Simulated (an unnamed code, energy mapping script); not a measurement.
# MnCl2 monolayer: energy mapping under LDA+U (5.2 eV)

Wanted: the magnetic order of MnCl2 monolayer, its couplings and an estimate of its ordering temperature, by LDA+U (5.2 eV).

Method: LDA with U = 5.2 eV on Mn d, ortho-atomic projectors; plane waves, U on orthogonalised atomic orbitals unless named otherwise, collinear spin, no spin–orbit coupling, in the unnamed code.

Most raw output is cut from this account.

**1. Set-up**

The cell holds 3 atoms: 1 Mn and 2 Cl. Cell: a = 3.686 Å, b = 3.686 Å, c = 17.912 Å, α = 90.0°, β = 90.0°, γ = 120.0°. It derives from MnCl2. one layer cut from the bulk crystal, unrelaxed, 15 A of vacuum. Vacuum lies along c.

The U corrects the self-interaction that lets semilocal functionals spread d and f electrons too far. Its value here is typed, not computed.

**2. A first run with parallel moments**

One run in the crystal's own cell, under PBEsol with U = 4.4 eV on Mn d, ortho-atomic projectors, shows which elements keep a moment. Transition or f elements with 0.3 μB or more enter the spin model; moments induced on other atoms do not.

Contents of input.yaml:

```yaml
crystal:
  lattice:
    - [3.686000209, 0.0, 0.0]
    - [-1.843000104, 3.192169819, 0.0]
    - [0.0, 0.0, 17.911667]
  atoms:
    - { symbol: Mn, position: [0.0, 0.0, 0.5], spin: 4.5 }
    - { symbol: Cl, position: [0.666666667, 0.333333333, 0.581278] }
    - { symbol: Cl, position: [0.333333333, 0.666666667, 0.418722] }
magnetization:
  spin_polarized: true
kpoints:
  mp_grid: { grid: [8, 8, 1] }
hamiltonian:
  xc: pbesol
  hubbard:
    sites: [{ species: Mn, l: d, u_eff: 4.4 }]
    projectors: ortho-atomic
scf:
  occupations: { method: fermi_dirac, width: 0.05 }
output:
  eigenvalues: true
```

Started as:

```
> dft run input.yaml --threads 4 --pin off --max-ram 8192MiB --backend cpu --events-out ev --progress --plain --runs-dir out
```

Wall time 2.9 s (4 threads of Arm Neoverse V1, shared host); peak memory 0.51 GiB.

Spin moment in the sphere by atom:

```csv
atom,spin moment in the sphere (μB)
Mn1,4.52
Cl2,0.05
Cl3,0.05
```

The run ends ferromagnetic; Mn carries the moments.

**3. Seed run in the crystal's own cell**

A corrected shell can settle in several orbital fillings. One parallel run, with an occupation width a fifth wider than the orders use, therefore is to supply the occupation matrices. All orders start from them.

input.yaml, the sections that differ from step 2:

```yaml
hamiltonian:
  xc: lda
  hubbard:
    sites: [{ species: Mn, l: d, u_eff: 5.2 }]
    projectors: ortho-atomic
scf:
  occupations: { method: fermi_dirac, width: 0.036 }
# crystal, magnetization, kpoints, output: as in step 2
```

Wall time 2.6 s (4 threads); peak memory 0.47 GiB.

Numbers from this step:

```yaml
final_state: ferromagnetic
electrons_in_the_corrected_shells: 5.228 e
largest_moment: 4.519 μB
```

**4. Run 1 (parallel; cell A, 6 atoms)**

The parallel order is the zero of energy for this cell and mesh.

Contents of input.yaml:

```yaml
crystal:
  lattice:
    - [3.686000209, 0.0, 0.0]
    - [-3.686000208, 6.384339638, 0.0]
    - [0.0, 0.0, 17.911667]
  atoms:
    - { symbol: Mn, position: [0.0, 0.0, 0.5], spin: 4.5 }
    - { symbol: Mn, position: [0.0, 0.5, 0.5], spin: 4.5 }
    - { symbol: Cl, position: [0.666666667, 0.166666666, 0.581278] }
    - { symbol: Cl, position: [0.666666667, 0.666666667, 0.581278] }
    - { symbol: Cl, position: [0.333333333, 0.333333334, 0.418722] }
    - { symbol: Cl, position: [0.333333333, 0.833333333, 0.418722] }
magnetization:
  spin_polarized: true
kpoints:
  mp_grid: { grid: [8, 4, 1] }
hamiltonian:
  xc: lda
  hubbard:
    sites:
      - { species: Mn, l: d, u_eff: 5.2 }
      - { site: 0, l: d, u_eff: 5.2, starting_ns: [{ spin: up, occupation_matrix: mn1_major }, { spin: down, occupation_matrix: mn1_minor }] }
      - { site: 1, l: d, u_eff: 5.2, starting_ns: [{ spin: up, occupation_matrix: mn1_major }, { spin: down, occupation_matrix: mn1_minor }] }
    projectors: ortho-atomic
    occupation_matrices:
      mn1_major:
        matrix:
          - [0.999, 0.0, 0.0, 0.0, 0.0]
          - [0.0, 0.998, 0.0, 0.0, 0.001]
          - [0.0, 0.0, 0.998, 0.001, 0.0]
          - [0.0, 0.0, 0.001, 0.998, 0.0]
          - [0.0, 0.001, 0.0, 0.0, 0.998]
      mn1_minor:
        matrix:
          - [0.019, 0.0, 0.0, 0.0, 0.0]
          - [0.0, 0.064, 0.0, 0.0, -0.034]
          - [0.0, 0.0, 0.064, -0.034, 0.0]
          - [0.0, 0.0, -0.034, 0.045, 0.0]
          - [0.0, -0.034, 0.0, 0.0, 0.045]
scf:
  occupations: { method: fermi_dirac, width: 0.03 }
output:
  eigenvalues: true
  write_density: true
  write_potential: true
  elf: true
  volumetric_format: npy
```

The job ended after 15 s (4 threads; peak memory 1.1 GiB).

Spin moment in the sphere by atom:

```csv
atom,spin moment in the sphere (μB)
Mn1,4.52
Mn2,4.52
Cl3,0.05
Cl4,0.05
Cl5,0.05
Cl6,0.05
```

The run ends ferromagnetic.

Spin density in the cb plane at fractional x = 0.000, with atoms of Mn within 0.2 Å of it.

Values in e/Å³, 10 rows by 16 columns, each cell a mean:
```
0.0 0.0 0.0 0.0 0.0 0.0 0.0 0.9 1.5 0.0 0.0 0.0 0.0 0.0 0.0 0.0
0.0 0.0 0.0 0.0 0.0 0.0 0.0 0.0 0.1 0.0 0.0 0.0 0.0 0.0 0.0 0.0
0.0 0.0 0.0 0.0 0.0 0.0 0.0 0.0 0.0 0.0 0.0 0.0 0.0 0.0 0.0 0.0
0.0 0.0 0.0 0.0 0.0 0.0 0.0 0.1 0.1 0.0 0.0 0.0 0.0 0.0 0.0 0.0
0.0 0.0 0.0 0.0 0.0 0.0 0.0 1.5 2.5 0.0 0.0 0.0 0.0 0.0 0.0 0.0
0.0 0.0 0.0 0.0 0.0 0.0 0.0 0.9 1.5 0.0 0.0 0.0 0.0 0.0 0.0 0.0
0.0 0.0 0.0 0.0 0.0 0.0 0.0 0.0 0.1 0.0 0.0 0.0 0.0 0.0 0.0 0.0
0.0 0.0 0.0 0.0 0.0 0.0 0.0 0.0 0.0 0.0 0.0 0.0 0.0 0.0 0.0 0.0
0.0 0.0 0.0 0.0 0.0 0.0 0.0 0.1 0.2 0.0 0.0 0.0 0.0 0.0 0.0 0.0
0.0 0.0 0.0 0.0 0.0 0.0 0.0 1.5 2.5 0.0 0.0 0.0 0.0 0.0 0.0 0.0
```
Columns run along c (17.9 Å), rows up along b (7.4 Å). Atoms in or near the plane, at fractional coordinates: Mn at (0.50, 0.00), Mn at (0.50, 0.50).

ELF in the cb plane at fractional x = 0.000, with atoms of Mn within 0.2 Å of it. It is the smooth field of the valence electrons, not physical close to the nuclei.

Ten even steps from '0' (0.00) to '9' (0.86), each cell a mean:
```
00000000000000000001389620000000000000000000
00000000000000001121134212210000000000000000
00000000000000024565211136652100000000000000
00000000000000136888511378875200000000000000
00000000000000147888511378875200000000000000
00000000000000135777411257764100000000000000
00000000000000012343122124431000000000000000
00000000000000000011267411100000000000000000
00000000000000000001499720000000000000000000
00000000000000000001389621000000000000000000
00000000000000001221134212210000000000000000
00000000000000024565211136652100000000000000
00000000000000136888511368875200000000000000
00000000000000147888511378875200000000000000
00000000000000135787411257764100000000000000
00000000000000012343112124431000000000000000
00000000000000000011267411100000000000000000
00000000000000000001499720000000000000000000
```
Columns run along c (17.9 Å), rows up along b (7.4 Å). Atoms in or near the plane, at fractional coordinates: Mn at (0.50, 0.00), Mn at (0.50, 0.50).

**5. Order 2: compensated +−, cell A of 6 atoms**

This order reverses 4 of the 6 neighbours at 3.69 Å, 4 of the 6 neighbours at 6.38 Å and 0 of the 6 neighbours at 7.37 Å, counted for an average magnetic atom.

input.yaml: that of step 4 with these lines changed.

```diff
@@ -7,3 +7,3 @@
     - { symbol: Mn, position: [0.0, 0.0, 0.5], spin: 4.5 }
-    - { symbol: Mn, position: [0.0, 0.5, 0.5], spin: 4.5 }
+    - { symbol: Mn, position: [0.0, 0.5, 0.5], spin: -4.5 }
     - { symbol: Cl, position: [0.666666667, 0.166666666, 0.581278] }
@@ -22,3 +22,3 @@
       - { site: 0, l: d, u_eff: 5.2, starting_ns: [{ spin: up, occupation_matrix: mn1_major }, { spin: down, occupation_matrix: mn1_minor }] }
-      - { site: 1, l: d, u_eff: 5.2, starting_ns: [{ spin: up, occupation_matrix: mn1_major }, { spin: down, occupation_matrix: mn1_minor }] }
+      - { site: 1, l: d, u_eff: 5.2, starting_ns: [{ spin: up, occupation_matrix: mn1_minor }, { spin: down, occupation_matrix: mn1_major }] }
     projectors: ortho-atomic
```

Run time: 8.3 s. Hardware: 4 threads; peak memory 1.1 GiB; 31 s of CPU time.

Spin moment in the sphere by atom:

```csv
atom,spin moment in the sphere (μB)
Mn1,4.51
Mn2,-4.51
Cl3,0.02
Cl4,-0.02
Cl5,-0.02
Cl6,0.02
```

The run ends antiferromagnetic, 1.46 meV a magnetic atom above the parallel order of its cell.

Spin density in the cb plane at fractional x = 0.000, with atoms of Mn within 0.2 Å of it.

Ten even steps from '0' (-7.1 e/Å³) to '9' (7.4 e/Å³), each cell a mean:
```
44444444444444444444578554444444444444444444
44444444444444444444555544444444444444444444
44444444444444444444444444444444444444444444
44444444444444444444444444444444444444444444
44444444444444444444444444444444444444444444
44444444444444444444444444444444444444444444
44444444444444444444444444444444444444444444
44444444444444444444433444444444444444444444
44444444444444444444410344444444444444444444
44444444444444444444421344444444444444444444
44444444444444444444444444444444444444444444
44444444444444444444444444444444444444444444
44444444444444444444444444444444444444444444
44444444444444444444444444444444444444444444
44444444444444444444444444444444444444444444
44444444444444444444455444444444444444444444
44444444444444444444556544444444444444444444
44444444444444444444589654444444444444444444
```
Columns run along c (17.9 Å), rows up along b (7.4 Å). Atoms in or near the plane, at fractional coordinates: Mn at (0.50, 0.00), Mn at (0.50, 0.50).

ELF in the cb plane at fractional x = 0.000, with atoms of Mn within 0.2 Å of it. It is the smooth field of the valence electrons, not physical close to the nuclei.

Ten even steps from '0' (0.00) to '9' (0.86), each cell a mean:
```
00000000000000000001389621000000000000000000
00000000000000001121134212210000000000000000
00000000000000024565211136652100000000000000
00000000000000136888511378875200000000000000
00000000000000147888511378875200000000000000
00000000000000135777411257764100000000000000
00000000000000012343122124431000000000000000
00000000000000000011267411100000000000000000
00000000000000000001499720000000000000000000
00000000000000000001389621000000000000000000
00000000000000001221134212210000000000000000
00000000000000024565211136652100000000000000
00000000000000136888511368875200000000000000
00000000000000147888511378875200000000000000
00000000000000135787411257764100000000000000
00000000000000012343112124431000000000000000
00000000000000000011267411100000000000000000
00000000000000000001499720000000000000000000
```
Columns run along c (17.9 Å), rows up along b (7.4 Å). Atoms in or near the plane, at fractional coordinates: Mn at (0.50, 0.00), Mn at (0.50, 0.50).

**6. Run 3 (parallel; cell B, 9 atoms)**

The parallel order again, as the reference for this cell.

Contents of input.yaml:

```yaml
crystal:
  lattice:
    - [3.686000209, 0.0, 0.0]
    - [-5.529000312, 9.576509457, 0.0]
    - [0.0, 0.0, 17.911667]
  atoms:
    - { symbol: Mn, position: [0.0, 0.0, 0.5], spin: 4.5 }
    - { symbol: Mn, position: [0.0, 0.333333333, 0.5], spin: 4.5 }
    - { symbol: Mn, position: [0.0, 0.666666667, 0.5], spin: 4.5 }
    - { symbol: Cl, position: [0.666666667, 0.111111111, 0.581278] }
    - { symbol: Cl, position: [0.666666667, 0.444444444, 0.581278] }
    - { symbol: Cl, position: [0.666666667, 0.777777778, 0.581278] }
    - { symbol: Cl, position: [0.333333333, 0.222222222, 0.418722] }
    - { symbol: Cl, position: [0.333333333, 0.555555556, 0.418722] }
    - { symbol: Cl, position: [0.333333333, 0.888888889, 0.418722] }
magnetization:
  spin_polarized: true
kpoints:
  mp_grid: { grid: [9, 3, 1] }
hamiltonian:
  xc: lda
  hubbard:
    sites:
      - { species: Mn, l: d, u_eff: 5.2 }
      - { site: 0, l: d, u_eff: 5.2, starting_ns: [{ spin: up, occupation_matrix: mn1_major }, { spin: down, occupation_matrix: mn1_minor }] }
      - { site: 1, l: d, u_eff: 5.2, starting_ns: [{ spin: up, occupation_matrix: mn1_major }, { spin: down, occupation_matrix: mn1_minor }] }
      - { site: 2, l: d, u_eff: 5.2, starting_ns: [{ spin: up, occupation_matrix: mn1_major }, { spin: down, occupation_matrix: mn1_minor }] }
    projectors: ortho-atomic
    occupation_matrices:
      mn1_major:
        matrix:
          - [0.999, 0.0, 0.0, 0.0, 0.0]
          - [0.0, 0.998, 0.0, 0.0, 0.001]
          - [0.0, 0.0, 0.998, 0.001, 0.0]
          - [0.0, 0.0, 0.001, 0.998, 0.0]
          - [0.0, 0.001, 0.0, 0.0, 0.998]
      mn1_minor:
        matrix:
          - [0.019, 0.0, 0.0, 0.0, 0.0]
          - [0.0, 0.064, 0.0, 0.0, -0.034]
          - [0.0, 0.0, 0.064, -0.034, 0.0]
          - [0.0, 0.0, -0.034, 0.045, 0.0]
          - [0.0, -0.034, 0.0, 0.0, 0.045]
scf:
  occupations: { method: fermi_dirac, width: 0.03 }
output:
  eigenvalues: true
```

Run time: 25 s. Hardware: 4 threads; peak memory 1.5 GiB.

The run ends ferromagnetic. For each magnetic atom its energy differs from the parallel run of the first cell by 0.00 meV, an error that one common reference would have brought in.

**7. Uncompensated ++− start in cell B (9 atoms)**

This order reverses 2.67 of the 6 neighbours at 3.69 Å, 4 of the 6 neighbours at 6.38 Å and 2.67 of the 6 neighbours at 7.37 Å, counted for an average magnetic atom.

input.yaml: that of step 6 with these lines changed.

```diff
@@ -8,3 +8,3 @@
     - { symbol: Mn, position: [0.0, 0.333333333, 0.5], spin: 4.5 }
-    - { symbol: Mn, position: [0.0, 0.666666667, 0.5], spin: 4.5 }
+    - { symbol: Mn, position: [0.0, 0.666666667, 0.5], spin: -4.5 }
     - { symbol: Cl, position: [0.666666667, 0.111111111, 0.581278] }
@@ -26,3 +26,3 @@
       - { site: 1, l: d, u_eff: 5.2, starting_ns: [{ spin: up, occupation_matrix: mn1_major }, { spin: down, occupation_matrix: mn1_minor }] }
-      - { site: 2, l: d, u_eff: 5.2, starting_ns: [{ spin: up, occupation_matrix: mn1_major }, { spin: down, occupation_matrix: mn1_minor }] }
+      - { site: 2, l: d, u_eff: 5.2, starting_ns: [{ spin: up, occupation_matrix: mn1_minor }, { spin: down, occupation_matrix: mn1_major }] }
     projectors: ortho-atomic
```

The job ended after 26 s (4 threads; peak memory 1.6 GiB; 98 s of CPU time).

The run ends ferrimagnetic, 0.70 meV a magnetic atom above the parallel order of its cell.

**8. Parallel start in cell C (9 atoms)**

A new cell needs its own zero of energy.

This run holds the same structure in another cell (a 3.686 → 6.384 Å, γ 120.0 → 30.0°).

Contents of input.yaml:

```yaml
crystal:
  lattice:
    - [1.0e-09, 6.384339638, 0.0]
    - [-5.529000312, 9.576509457, 0.0]
    - [0.0, 0.0, 17.911667]
  atoms:
    - { symbol: Mn, position: [0.0, 0.0, 0.5], spin: 4.5 }
    - { symbol: Mn, position: [0.0, 0.333333333, 0.5], spin: 4.5 }
    - { symbol: Mn, position: [0.0, 0.666666667, 0.5], spin: 4.5 }
    - { symbol: Cl, position: [0.666666667, 0.666666666, 0.581278] }
    - { symbol: Cl, position: [0.666666667, 0.0, 0.581278] }
    - { symbol: Cl, position: [0.666666667, 0.333333333, 0.581278] }
    - { symbol: Cl, position: [0.333333333, 0.0, 0.418722] }
    - { symbol: Cl, position: [0.333333333, 0.333333334, 0.418722] }
    - { symbol: Cl, position: [0.333333333, 0.666666667, 0.418722] }
magnetization:
  spin_polarized: true
kpoints:
  mp_grid: { grid: [8, 8, 1] }
hamiltonian:
  xc: lda
  hubbard:
    sites:
      - { species: Mn, l: d, u_eff: 5.2 }
      - { site: 0, l: d, u_eff: 5.2, starting_ns: [{ spin: up, occupation_matrix: mn1_major }, { spin: down, occupation_matrix: mn1_minor }] }
      - { site: 1, l: d, u_eff: 5.2, starting_ns: [{ spin: up, occupation_matrix: mn1_major }, { spin: down, occupation_matrix: mn1_minor }] }
      - { site: 2, l: d, u_eff: 5.2, starting_ns: [{ spin: up, occupation_matrix: mn1_major }, { spin: down, occupation_matrix: mn1_minor }] }
    projectors: ortho-atomic
    occupation_matrices:
      mn1_major:
        matrix:
          - [0.999, 0.0, 0.0, 0.0, 0.0]
          - [0.0, 0.998, 0.0, 0.0, 0.001]
          - [0.0, 0.0, 0.998, 0.001, 0.0]
          - [0.0, 0.0, 0.001, 0.998, 0.0]
          - [0.0, 0.001, 0.0, 0.0, 0.998]
      mn1_minor:
        matrix:
          - [0.019, 0.0, 0.0, 0.0, 0.0]
          - [0.0, 0.064, 0.0, 0.0, -0.034]
          - [0.0, 0.0, 0.064, -0.034, 0.0]
          - [0.0, 0.0, -0.034, 0.045, 0.0]
          - [0.0, -0.034, 0.0, 0.0, 0.045]
scf:
  occupations: { method: fermi_dirac, width: 0.03 }
output:
  eigenvalues: true
```

The job ended after 27 s (4 threads; peak memory 1.6 GiB).

The run ends ferromagnetic. For each magnetic atom its energy differs from the parallel run of the first cell by -0.01 meV, an error that one common reference would have brought in.

**9. Uncompensated ++− start in cell C (9 atoms)**

This order reverses 4 of the 6 neighbours at 3.69 Å, 0 of the 6 neighbours at 6.38 Å and 4 of the 6 neighbours at 7.37 Å, counted for an average magnetic atom.

input.yaml: that of step 8 with these lines changed.

```diff
@@ -8,3 +8,3 @@
     - { symbol: Mn, position: [0.0, 0.333333333, 0.5], spin: 4.5 }
-    - { symbol: Mn, position: [0.0, 0.666666667, 0.5], spin: 4.5 }
+    - { symbol: Mn, position: [0.0, 0.666666667, 0.5], spin: -4.5 }
     - { symbol: Cl, position: [0.666666667, 0.666666666, 0.581278] }
@@ -26,3 +26,3 @@
       - { site: 1, l: d, u_eff: 5.2, starting_ns: [{ spin: up, occupation_matrix: mn1_major }, { spin: down, occupation_matrix: mn1_minor }] }
-      - { site: 2, l: d, u_eff: 5.2, starting_ns: [{ spin: up, occupation_matrix: mn1_major }, { spin: down, occupation_matrix: mn1_minor }] }
+      - { site: 2, l: d, u_eff: 5.2, starting_ns: [{ spin: up, occupation_matrix: mn1_minor }, { spin: down, occupation_matrix: mn1_major }] }
     projectors: ortho-atomic
```

Wall time 28 s (4 threads); peak memory 1.6 GiB; 1.8 min of CPU time.

The run ends ferrimagnetic, 1.16 meV a magnetic atom above the parallel order of its cell.

**10. Order 7: parallel, cell D of 12 atoms**

Contents of input.yaml:

```yaml
crystal:
  lattice:
    - [3.686000209, 0.0, 0.0]
    - [-7.372000416, 12.768679276, 0.0]
    - [0.0, 0.0, 17.911667]
  atoms:
    - { symbol: Mn, position: [0.0, 0.0, 0.5], spin: 4.5 }
    - { symbol: Mn, position: [0.0, 0.25, 0.5], spin: 4.5 }
    - { symbol: Mn, position: [0.0, 0.5, 0.5], spin: 4.5 }
    - { symbol: Mn, position: [0.0, 0.75, 0.5], spin: 4.5 }
    - { symbol: Cl, position: [0.666666667, 0.083333333, 0.581278] }
    - { symbol: Cl, position: [0.666666667, 0.333333333, 0.581278] }
    - { symbol: Cl, position: [0.666666667, 0.583333333, 0.581278] }
    - { symbol: Cl, position: [0.666666667, 0.833333333, 0.581278] }
    - { symbol: Cl, position: [0.333333333, 0.166666667, 0.418722] }
    - { symbol: Cl, position: [0.333333333, 0.416666667, 0.418722] }
    - { symbol: Cl, position: [0.333333333, 0.666666667, 0.418722] }
    - { symbol: Cl, position: [0.333333333, 0.916666667, 0.418722] }
magnetization:
  spin_polarized: true
kpoints:
  mp_grid: { grid: [8, 2, 1] }
hamiltonian:
  xc: lda
  hubbard:
    sites:
      - { species: Mn, l: d, u_eff: 5.2 }
      - { site: 0, l: d, u_eff: 5.2, starting_ns: [{ spin: up, occupation_matrix: mn1_major }, { spin: down, occupation_matrix: mn1_minor }] }
      - { site: 1, l: d, u_eff: 5.2, starting_ns: [{ spin: up, occupation_matrix: mn1_major }, { spin: down, occupation_matrix: mn1_minor }] }
      - { site: 2, l: d, u_eff: 5.2, starting_ns: [{ spin: up, occupation_matrix: mn1_major }, { spin: down, occupation_matrix: mn1_minor }] }
      - { site: 3, l: d, u_eff: 5.2, starting_ns: [{ spin: up, occupation_matrix: mn1_major }, { spin: down, occupation_matrix: mn1_minor }] }
    projectors: ortho-atomic
    occupation_matrices:
      mn1_major:
        matrix:
          - [0.999, 0.0, 0.0, 0.0, 0.0]
          - [0.0, 0.998, 0.0, 0.0, 0.001]
          - [0.0, 0.0, 0.998, 0.001, 0.0]
          - [0.0, 0.0, 0.001, 0.998, 0.0]
          - [0.0, 0.001, 0.0, 0.0, 0.998]
      mn1_minor:
        matrix:
          - [0.019, 0.0, 0.0, 0.0, 0.0]
          - [0.0, 0.064, 0.0, 0.0, -0.034]
          - [0.0, 0.0, 0.064, -0.034, 0.0]
          - [0.0, 0.0, -0.034, 0.045, 0.0]
          - [0.0, -0.034, 0.0, 0.0, 0.045]
scf:
  occupations: { method: fermi_dirac, width: 0.03 }
output:
  eigenvalues: true
```

It took 30 s on 4 threads; peak memory 2.2 GiB; 1.9 min of CPU time.

The run ends ferromagnetic. For each magnetic atom its energy differs from the parallel run of the first cell by 0.00 meV, an error that one common reference would have brought in.

[end of part 1 of 2]

[Logs and program files are shortened in this print: banners, set-up blocks, solver, clock and traceback lines can be left out without a mark of their own.]

[Logs are printed without paths, hosts, clocks, repeated set-up lines and the standing remarks that a program may print on its own settings, such as how far it seeks lower states.]

[Hosts, paths, dates, database ids (printed as entryN), source tags and the programs' standing remarks are cut or masked in the printed files.]

[Where a cell is said to come from a database of computed structures, the database is the Materials Project.]
